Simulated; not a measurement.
# Hf2CCl2 MXene monolayer in a perpendicular field

Wanted: the out-of-plane response of the Hf2CCl2 MXene monolayer. A positive field points along +c.

Method: plane-wave DFT, PBE-D3(BJ), built-in PAW.

### 1. Set-up

The cell holds 5 atoms: 2 Cl, 2 Hf and 1 C. Cell: a = 3.289 Å, b = 3.289 Å, c = 43.233 Å, α = 90.0°, β = 90.0°, γ = 120.0°. Vacuum lies along c.

### 2. Relaxation

The starting cell is a guess, so the in-plane lattice and the atoms are relaxed first, with the slab cut off from its images along the normal.

File input.yaml:

```yaml
crystal:
  lattice:
    - [3.289, 0.0, 0.0]
    - [-1.6445, 2.848357553, 0.0]
    - [0.0, 0.0, 43.2328385146]
  atoms:
    - { symbol: Cl, position: [0.3333333333, 0.6666666667, 0.4290719887] }
    - { symbol: Hf, position: [0.6666666667, 0.3333333333, 0.4699822677] }
    - { symbol: C, position: [0.0, 0.0, 0.5] }
    - { symbol: Hf, position: [0.3333333333, 0.6666666667, 0.5300177323] }
    - { symbol: Cl, position: [0.6666666667, 0.3333333333, 0.5709280113] }
  periodic: [true, true, false]
kpoints:
  mp_grid: { grid: [12, 12, 1] }
hamiltonian:
  xc: pbe
  dispersion: d3bj
scf:
  occupations: { method: fermi_dirac, width: 0.05 }
  convergence: { dr2_threshold: 1.0e-09 }
relax:
  f_tol: 0.004
  max_steps: 90
  cell: {}
output:
  write_potential: true
  write_density: true
  volumetric_format: npy
```

The run is started by

```sh
$ dft run input.yaml --threads 2 --pin off --max-ram 3072MiB --backend cpu --events-out ev --progress --plain --runs-dir out
```

Numbers of over 12 decimals in the logs are rounded to 6 here.

The program printed:

```text
Warning: relax.cell: scf.convergence.dr2_threshold = 1e-9 eV is looser than the 1.92109318284e-10 eV advised for a relaxation that steers and ends on the stress (1e-10 eV for each atom of the cell: 5, times the square of relax.cell.stress_2d_tol = 0.05 N/m over 16.1 Å (the atoms' height at the walk's start and 5 Å past either face), 3.099e-2 GPa, over a crystal's default 0.05). What an SCF threshold leaves in a stress goes as its square root, and in the free energy as the threshold itself, and one threshold admits the most on a small cell: [figures from the program's tests cut] Set scf.convergence.dr2_threshold to 1.92109318284e-10 eV or tighter. [rest of the remark cut]
Engine: dft, aarch64-unknown-linux-gnu
Pseudopotentials: kind: paw
Pseudopotential: Cl, paw, valence charge 7, recommended cutoff 420 eV (normal), Cl.paw
Pseudopotential: Hf, paw, valence charge 26, recommended cutoff 420 eV (normal), Hf.paw
Pseudopotential: C, paw, valence charge 4, recommended cutoff 420 eV (normal), C.paw
Functional definition: PBE
  parameter kappa = 0.804
  parameter beta = 0.066725
  exchange = pbe_x(kappa = kappa, mu = beta*pi^2/3)
  correlation = pbe_c(beta = beta)
Crystal: 5 atoms, lattice volume = 405.016 Å³
Basis set: ecut = 420 eV, 8101 PW (Γ), exchange–correlation on 48×48×600 points (8 copies of the dense FFT grid, shifted against one another)
Bands: 42, of which v1, the nominal top of the filled ones, is band 35 counted from 1 (34 counted from 0)
Symmetry: 12 space group operations
Space group: P-3m1 (ITA 164), of the structure as read, at distance tolerance 7.4e-5 Å
k-points: 19 of 144
Non-local potential: Cl, projectors of the file, l = 0: 2, l = 1: 2, l = 2: 2
Non-local potential: Hf, projectors of the file, l = 0: 3, l = 1: 2, l = 2: 2, l = 3: 3
Non-local potential: C, projectors of the file, l = 0: 2, l = 1: 2, l = 2: 1
PAW form: soft (Blöchl's): semilocal exchange-correlation on the pseudo side does not see the compensation charge
PAW one-centre angular grid: Cl, 110 points (default); XC on 64 Gauss nodes
PAW one-centre angular grid: Hf, 590 points (default); XC on 64 Gauss nodes
PAW one-centre angular grid: C, 110 points (default); XC on 64 Gauss nodes
Initial density: superposition of atomic densities (neutral atoms: chi_scale 0, normalization atom), corrected by the library's trained network
Initial wavefunctions: pseudopotential atomic-orbital guess
Functional: x = pbe(κ = 0.804, μ = 0.219515), c = pbe(β = 0.066725)
SCF iter   1: F=—  HF=-33860.885704 eV  |F-HF|=—  |Δ(HF+E_count)|=         —  Δρ=2.13e-3  dr2=7.08e-2  ethr=1.77e-3  ⟨swp⟩=13.8  Hψ=5220  notcnv=0  defer=3
preconditioner: auto → LDOS  [insulator: Δε(μ)=0.141 eV  Ē_g=16.804 eV  σ=0.050 eV  W_gap=0.56  n_scr=28 (ndim 8)  ℏωp=15.0 eV  f_vac=0.783  D(μ)=1.47/eV (n_scr^D=10)  ε∞_Penn≈1.8  β→1.0]
SCF iter   2: F=—  HF=-33860.879908 eV  |F-HF|=—  |Δ(HF+E_count)|=   5.80e-3  Δρ=1.93e-3  dr2=2.61e-2  ethr=1.01e-4  ⟨swp⟩=4.1  Hψ=1963  notcnv=0  defer=31
SCF iter   3: F=—  HF=-33860.874485 eV  |F-HF|=—  |Δ(HF+E_count)|=   5.42e-3  Δρ=2.92e-4  dr2=7.67e-4  ethr=3.72e-5  ⟨swp⟩=3.0  Hψ=1325  notcnv=0  defer=31
SCF iter   4: F=—  HF=-33860.874501 eV  |F-HF|=—  |Δ(HF+E_count)|=   1.54e-5  Δρ=8.34e-5  dr2=3.34e-5  ethr=1.10e-6  ⟨swp⟩=3.3  Hψ=1870  notcnv=0  defer=31
SCF iter   5: F=—  HF=-33860.874515 eV  |F-HF|=—  |Δ(HF+E_count)|=   1.43e-5  Δρ=3.78e-5  dr2=3.28e-6  ethr=4.78e-8  ⟨swp⟩=3.3  Hψ=1874  notcnv=0  defer=31
SCF iter   6: F=—  HF=-33860.874314 eV  |F-HF|=—  |Δ(HF+E_count)|=   2.01e-4  Δρ=1.52e-5  dr2=9.23e-7  ethr=4.68e-9  ⟨swp⟩=3.6  Hψ=2092  notcnv=0  defer=31
SCF iter   7: F=—  HF=-33860.874314 eV  |F-HF|=—  |Δ(HF+E_count)|=   1.91e-7  Δρ=4.90e-6  dr2=6.67e-8  ethr=1.32e-9  ⟨swp⟩=3.5  Hψ=1931  notcnv=0  defer=31
SCF iter   8: F=—  HF=-33860.874314 eV  |F-HF|=—  |Δ(HF+E_count)|=   1.55e-7  Δρ=1.68e-6  dr2=7.72e-9  ethr=9.52e-11  ⟨swp⟩=3.4  Hψ=1897  notcnv=0  defer=31
SCF iter   9: F=-33860.874314 eV  HF=-33860.874314 eV  |F-HF|=4.37e-9  |Δ(HF+E_count)|=   4.22e-8  Δρ=3.44e-7  dr2=2.93e-10  ethr=1.43e-12  ⟨swp⟩=16.4  Hψ=8953  notcnv=0
SCF 1 converged in 9 iterations: F = -33860.874314 eV  dr2 = 2.93e-10
  greatest PAW one-centre occupation: 0.998 electrons in one spin orbital (limit 2), on the Hf atom at site 3 (counted from 0), in its partial waves of l = 0
relax step   1: F+E_penalty+E_count = -33860.87431403 eV  Δ(F+E_penalty+E_count) = +0.000e0 eV  max|allowed force component| = 2.087e0 eV/Å  Δτ_max = 0.0000 Å  P = +2.837 N/m  Ω = 405.016 Å³  fix = [c, alpha, beta]  reactions: c +0.000 N/m  (9 SCF iters, accepted)
Crystal: 5 atoms, lattice volume = 418.367 Å³
Basis set: ecut = 420 eV, 8293 PW (Γ), exchange–correlation on 48×48×600 points (8 copies of the dense FFT grid, shifted against one another)
Initial density: handed on by an earlier stage of this run
Initial wavefunctions: those handed on with the density
iter 1 solved again at ethr=2.94e-4 eV; its pass at ethr=3.10e-3 eV (dr2=2.06e-1 eV) is discarded
SCF iter   1: F=—  HF=-33861.025256 eV  |F-HF|=—  |Δ(HF+E_count)|=         —  Δρ=7.90e-3  dr2=2.09e-1  ethr=2.94e-4  ⟨swp⟩=3.7  Hψ=6126  notcnv=0
preconditioner: auto → LDOS  [metal: Δε(μ)=0.067 eV  Ē_g=16.843 eV  σ=0.050 eV  W_gap=0.30  n_scr=26 (ndim 8)  ℏωp=14.7 eV  f_vac=0.791  D(μ)=0.63/eV (n_scr^D=6)  β→1.0]
SCF iter   2: F=—  HF=-33861.078127 eV  |F-HF|=—  |Δ(HF+E_count)|=   5.29e-2  Δρ=7.32e-3  dr2=3.52e-1  ethr=2.94e-4  ⟨swp⟩=5.9  Hψ=2478  notcnv=0  defer=6
SCF iter   3: F=—  HF=-33860.984468 eV  |F-HF|=—  |Δ(HF+E_count)|=   9.37e-2  Δρ=1.10e-3  dr2=5.13e-3  ethr=2.94e-4  ⟨swp⟩=4.3  Hψ=1841  notcnv=0  defer=30
SCF iter   4: F=—  HF=-33860.984221 eV  |F-HF|=—  |Δ(HF+E_count)|=   2.47e-4  Δρ=3.97e-4  dr2=1.53e-3  ethr=7.33e-6  ⟨swp⟩=3.4  Hψ=2027  notcnv=0  defer=29
SCF iter   5: F=—  HF=-33860.983912 eV  |F-HF|=—  |Δ(HF+E_count)|=   3.09e-4  Δρ=1.19e-4  dr2=5.00e-5  ethr=2.18e-6  ⟨swp⟩=2.9  Hψ=1607  notcnv=0  defer=29
SCF iter   6: F=—  HF=-33860.983930 eV  |F-HF|=—  |Δ(HF+E_count)|=   1.83e-5  Δρ=5.23e-5  dr2=1.06e-5  ethr=7.15e-8  ⟨swp⟩=3.8  Hψ=2000  notcnv=0  defer=29
SCF iter   7: F=—  HF=-33860.983930 eV  |F-HF|=—  |Δ(HF+E_count)|=   2.71e-7  Δρ=1.19e-5  dr2=3.42e-7  ethr=1.51e-8  ⟨swp⟩=3.5  Hψ=1823  notcnv=0  defer=29
SCF iter   8: F=—  HF=-33860.983720 eV  |F-HF|=—  |Δ(HF+E_count)|=   2.11e-4  Δρ=3.86e-6  dr2=5.86e-8  ethr=4.88e-10  ⟨swp⟩=3.4  Hψ=2000  notcnv=0  defer=29
SCF iter   9: F=—  HF=-33860.983720 eV  |F-HF|=—  |Δ(HF+E_count)|=   3.13e-8  Δρ=1.19e-6  dr2=5.75e-9  ethr=8.37e-11  ⟨swp⟩=3.0  Hψ=1791  notcnv=0  defer=29
[...]
SCF iter   4: F=—  HF=-33861.163544 eV  |F-HF|=—  |Δ(HF+E_count)|=   1.76e-4  Δρ=1.40e-4  dr2=1.25e-4  ethr=1.73e-6  ⟨swp⟩=3.8  Hψ=2056  notcnv=0  defer=30
SCF iter   5: F=—  HF=-33861.163443 eV  |F-HF|=—  |Δ(HF+E_count)|=   1.01e-4  Δρ=9.73e-5  dr2=2.25e-5  ethr=1.79e-7  ⟨swp⟩=3.1  Hψ=1716  notcnv=0  defer=30
SCF iter   6: F=—  HF=-33861.163457 eV  |F-HF|=—  |Δ(HF+E_count)|=   1.41e-5  Δρ=2.26e-5  dr2=2.46e-6  ethr=3.22e-8  ⟨swp⟩=3.2  Hψ=1871  notcnv=0  defer=30
SCF iter   7: F=—  HF=-33861.163243 eV  |F-HF|=—  |Δ(HF+E_count)|=   2.14e-4  Δρ=7.64e-6  dr2=2.56e-7  ethr=3.51e-9  ⟨swp⟩=3.6  Hψ=1929  notcnv=0  defer=30
SCF iter   8: F=—  HF=-33861.163243 eV  |F-HF|=—  |Δ(HF+E_count)|=   6.94e-8  Δρ=3.18e-6  dr2=4.34e-8  ethr=3.66e-10  ⟨swp⟩=3.1  Hψ=1573  notcnv=0  defer=30
SCF iter   9: F=—  HF=-33861.163243 eV  |F-HF|=—  |Δ(HF+E_count)|=   5.32e-8  Δρ=1.21e-6  dr2=4.14e-9  ethr=6.20e-11  ⟨swp⟩=3.5  Hψ=1828  notcnv=0  defer=30
SCF iter  10: F=-33861.163243 eV  HF=-33861.163243 eV  |F-HF|=8.36e-9  |Δ(HF+E_count)|=   1.08e-8  Δρ=4.22e-7  dr2=3.51e-10  ethr=1.43e-12  ⟨swp⟩=12.3  Hψ=7084  notcnv=0
SCF 3 converged in 10 iterations: F = -33861.163243 eV  dr2 = 3.51e-10
relax step   3: F+E_penalty+E_count = -33861.16324295 eV  Δ(F+E_penalty+E_count) = -1.795e-1 eV  max|allowed force component| = 4.624e-1 eV/Å  Δτ_max = 0.0899 Å  P = +1.022 N/m  Ω = 421.754 Å³  energy of the carried Pulay correction = -1.894e-3 eV  fix = [c, alpha, beta]  reactions: c +0.000 N/m  (10 SCF iters, accepted)
[...]
relax step   4: F+E_penalty+E_count = -33861.17584822 eV  Δ(F+E_penalty+E_count) = -1.261e-2 eV  max|allowed force component| = 7.975e-2 eV/Å  Δτ_max = 0.0300 Å  P = +0.263 N/m  Ω = 426.825 Å³  energy of the carried Pulay correction = -2.453e-3 eV  fix = [c, alpha, beta]  reactions: c +0.000 N/m  (8 SCF iters, accepted)
[...]
relax step   5: F+E_penalty+E_count = -33861.17640529 eV  Δ(F+E_penalty+E_count) = -5.571e-4 eV  max|allowed force component| = 7.308e-3 eV/Å  Δτ_max = 0.0072 Å  P = -0.051 N/m  Ω = 427.476 Å³  energy of the carried Pulay correction = -2.524e-3 eV  fix = [c, alpha, beta]  reactions: c -0.000 N/m  (8 SCF iters, accepted)
[...]
relax step   6: F+E_penalty+E_count = -33861.17642589 eV  Δ(F+E_penalty+E_count) = -2.060e-5 eV  max|allowed force component| = 2.243e-4 eV/Å  Δτ_max = 0.0009 Å  P = -0.001 N/m  Ω = 427.379 Å³  energy of the carried Pulay correction = -2.513e-3 eV  fix = [c, alpha, beta]  reactions: c -0.000 N/m  (7 SCF iters, accepted)
Initial wavefunctions: pseudopotential atomic-orbital guess (no wavefunctions were taken with the density)
iter 1 solved again at ethr=2.48e-7 eV; its pass at ethr=3.10e-3 eV (dr2=1.74e-4 eV) is discarded
SCF iter   1: F=—  HF=-33861.180042 eV  |F-HF|=—  |Δ(HF+E_count)|=         —  Δρ=6.79e-5  dr2=3.79e-6  ethr=2.48e-7  ⟨swp⟩=6.2  Hψ=8913  notcnv=0
preconditioner: auto → LDOS  [insulator: Δε(μ)=0.226 eV  Ē_g=16.790 eV  σ=0.050 eV  W_gap=0.69  n_scr=26 (ndim 8)  ℏωp=14.6 eV  f_vac=0.789  D(μ)=0.78/eV (n_scr^D=6)  ε∞_Penn≈1.8  β→1.0]
SCF iter   2: F=—  HF=-33861.179913 eV  |F-HF|=—  |Δ(HF+E_count)|=   1.29e-4  Δρ=4.41e-5  dr2=1.01e-5  ethr=5.41e-9  ⟨swp⟩=4.3  Hψ=2575  notcnv=0
SCF iter   3: F=—  HF=-33861.179906 eV  |F-HF|=—  |Δ(HF+E_count)|=   6.60e-6  Δρ=1.23e-5  dr2=9.80e-7  ethr=5.41e-9  ⟨swp⟩=3.3  Hψ=1899  notcnv=0
SCF iter   4: F=—  HF=-33861.179906 eV  |F-HF|=—  |Δ(HF+E_count)|=   2.21e-7  Δρ=3.04e-6  dr2=4.36e-8  ethr=1.40e-9  ⟨swp⟩=3.3  Hψ=1862  notcnv=0
SCF iter   5: F=—  HF=-33861.179906 eV  |F-HF|=—  |Δ(HF+E_count)|=   2.93e-8  Δρ=7.32e-7  dr2=1.20e-9  ethr=6.23e-11  ⟨swp⟩=3.2  Hψ=1886  notcnv=0
SCF iter   6: F=-33861.179906 eV  HF=-33861.179906 eV  |F-HF|=4.85e-9  |Δ(HF+E_count)|=   4.09e-8  Δρ=2.02e-7  dr2=9.14e-11  ethr=1.43e-12  ⟨swp⟩=18.1  Hψ=7808  notcnv=0
SCF 7 converged in 6 iterations: F = -33861.179906 eV  dr2 = 9.14e-11
relax step   7: F+E_penalty+E_count = -33861.17990602 eV  Δ(F+E_penalty+E_count) = -3.480e-3 eV  max|allowed force component| = 2.347e-3 eV/Å  Δτ_max = 0.0000 Å  P = +0.047 N/m  Ω = 427.379 Å³  fix = [c, alpha, beta]  reactions: c +0.000 N/m  stress off target by 4.72e-2 N/m on what of the cell is left free  SCF on the basis re-selected at this cell (its energy is not comparable with the rows above)  (6 SCF iters)
basis re-selected at this cell: Δ(F+E_penalty+E_count) = -3.480e-3 eV, ΔP = +0.048 N/m vs the last step (what re-selecting the basis moved, of the pressure what is left beyond the Pulay correction that the steps carried, after the strain that the cell walked since its last selection, with what the two solves' SCF thresholds leave and, on support functions, any second-order correction that the steps lacked; it is no m [...]
WARN: The output density's exchange-correlation potential varies sharply where the density is thin. Do not read a vacuum level from v_tot or v_xc, or from such a field of the output density. On a cell that repeats whose density bears no net charge and no dipole along the vacuum's axis use v_es (v_loc + v_h of the components); under efield.dipole_correction with no amplitude use v_es + v_field, which holds any externa [...]
SCF converged after 6 iterations
Free energy (F): -33861.179906 eV
Harris-Foulkes:  -33861.179906 eV  (|F-HF|=4.85e-9)
Internal energy: -33861.173135 eV  (E = F + TS)
E sigma→0 (E₀):  -33861.176521 eV
Entropy (-TS):   -0.006771 eV (-1.354 meV/atom)
Fermi energy:    -3.884114 eV
--- Per-component energies (eV) ---
  E_band       = -1432.736921
  E_kinetic    = 1261.380342
  E_local      = -407396.608412  (includes V_loc(G=0)·N_el)
  E_nonlocal   = -2404.483120
  E_hartree    = 202549.163137
  E_xc         = -864.518676
  E_vxc        = -839.233736  (∫ρ·V_xc dr)
  E_paw        = -15272.020119  (= ΣΔE_a)
  E_vpaw       = 2847.879981  (= ΣTr[D̂ρ^β])
  E_aug_tail   = 0.000186  (compensation charges beyond the density's cutoff)
  E_ewald      = 188267.216141
  E_disp       = -1.302615  (pairwise vdW)
  E_smearing   = -0.006771  (= −TS)
  E_closure    = 0.000000  (closes the sum)
  Σ components = -33861.179906   (vs F -33861.179906, Δ=0.00e0)
--- Forces (eV/Å), atoms counted from 1 ---
  atom   1  Cl     0.00000000     0.00000000     0.00013570
  atom   2  Hf     0.00000000    -0.00000000     0.00234687
  atom   3  C     -0.00000000     0.00000000     0.00000000
  atom   4  Hf    -0.00000000     0.00000000    -0.00234687
  atom   5  Cl    -0.00000000    -0.00000000    -0.00013570
  max |Σ_I F_I| component: 2.08e-17 eV/Å
--- 2D stress c σ (N/m, compression-positive) ---
        0.047154       0.000000      -0.000000
       -0.000000       0.047154      -0.000000
       -0.000000      -0.000000       0.000000
  P = ½ c Tr σ = 0.0472 N/m
--- Band table (eV; the first three rows and the last of 19) ---
  k-point 0: bands = [... 31 lower, -7.9832, -6.8558, -6.8558, -3.8165, -3.8165, -3.2210, -1.8252, -1.3322, ... 3 higher]
  k-point 1: bands = [... 31 lower, -7.8835, -7.1716, -6.9361, -4.0635, -3.6520, -3.1636, -1.6952, -1.3296, ... 3 higher]
  k-point 2: bands = [... 31 lower, -7.8285, -7.6651, -7.0813, -4.6432, -3.2041, -3.0061, -1.8930, -1.2229, ... 3 higher]
  k-point 18: bands = [... 31 lower, -8.2687, -8.2687, -7.2170, -3.3387, -2.9078, -2.9078, -1.0560, -0.3354, ... 3 higher]
  the weakly bound empty levels are not read free of the cell's end (no_gap_told)
--- Relaxed structure (6 steps of the walk, 6 accepted, 1 SCFs on fresh bases) ---
  F+E_penalty+E_count = -33861.17990602 eV   max|allowed force component| = 2.347e-3 eV/Å   (the final SCF, on the basis selected at the relaxed cell)
  cell:  # Å, volume = 427.3788 Å³
    - [3.378581, 0.0, 0]
    - [-1.689290, 2.925937, 0]
    - [0, 0, 43.2328385146]
  atoms:
    - { symbol: Cl, position: [0.333333, 0.666667, 0.431557] }
    - { symbol: Hf, position: [0.666667, 0.333333, 0.472940] }
    - { symbol: C, position: [0, 0, 0.5] }
    - { symbol: Hf, position: [0.333333, 0.666667, 0.527060] }
    - { symbol: Cl, position: [0.666667, 0.333333, 0.568443] }
```

Run time: 69 s. Hardware: 2 threads of Arm Neoverse V2, shared host; peak memory 0.8 GiB; 2.3 min of CPU time.

Step by step:

| step | energy less that of the first step (eV) | largest force component (eV/Å) | volume (Å³) |
| --- | --- | --- | --- |
| 1 | 0.0000 | 2.0868 | 405.02 |
| 2 | -0.1094 | 2.5380 | 418.37 |
| 3 | -0.2889 | 0.4624 | 421.75 |
| 4 | -0.3015 | 0.0798 | 426.83 |
| 5 | -0.3021 | 0.0073 | 427.48 |
| 6 | -0.3021 | 0.0002 | 427.38 |
| 7* | -0.3056 | 0.0023 | 427.38 |

Relaxation steps marked * repeat the geometry before them on a plane-wave basis chosen anew for their cell, so energy and pressure can jump there.

Forces are held to the 12 operations that the run works with; a distortion that breaks them can't arise in this run.

| cell as run | before | after | change |
| --- | --- | --- | --- |
| a (Å) | 3.289 | 3.379 | +2.7 % |
| b (Å) | 3.289 | 3.379 | +2.7 % |

The atoms that moved most (Å, along periodic axes as changes of fractional coordinates times the final cell, across vacuum about the mean position):

| atom | dx | dy | dz | length |
| --- | --- | --- | --- | --- |
| Hf4 | 0.000 | 0.000 | -0.128 | 0.128 |
| Hf2 | 0.000 | 0.000 | 0.128 | 0.128 |
| Cl5 | 0.000 | 0.000 | -0.107 | 0.107 |
| Cl1 | 0.000 | 0.000 | 0.107 | 0.107 |

The relaxed structure:

```xyz
5
Lattice="3.3786 0.0000 0.0000 -1.6893 2.9259 0.0000 0.0000 0.0000 43.2328" Properties=species:S:1:pos:R:3
Cl    0.0000    1.9506   18.6574
Hf    1.6893    0.9753   20.4466
C     0.0000    0.0000   21.6164
Hf    0.0000    1.9506   22.7863
Cl    1.6893    0.9753   24.5754
```

This step gave:

| Item | Value |
| --- | --- |
| energy at zero smearing | -33861.1765 eV |

The lattice constant a goes from 3.289 to 3.379 Å.

(Part 1 of 2 ends here.)

[Logs are printed without paths, hosts, clocks, repeated set-up lines and the standing remarks that a program may print on its own settings, such as how far it seeks lower states.]

[Hosts, paths, dates, database ids (printed as entryN), source tags and the programs' standing remarks are cut or masked in the printed files.]

[Maps of the electrostatic potential energy from the program leave out the sawtooth potential of an applied field or a dipole correction, so their vacuum need not be flat; planar profiles and work functions include it.]
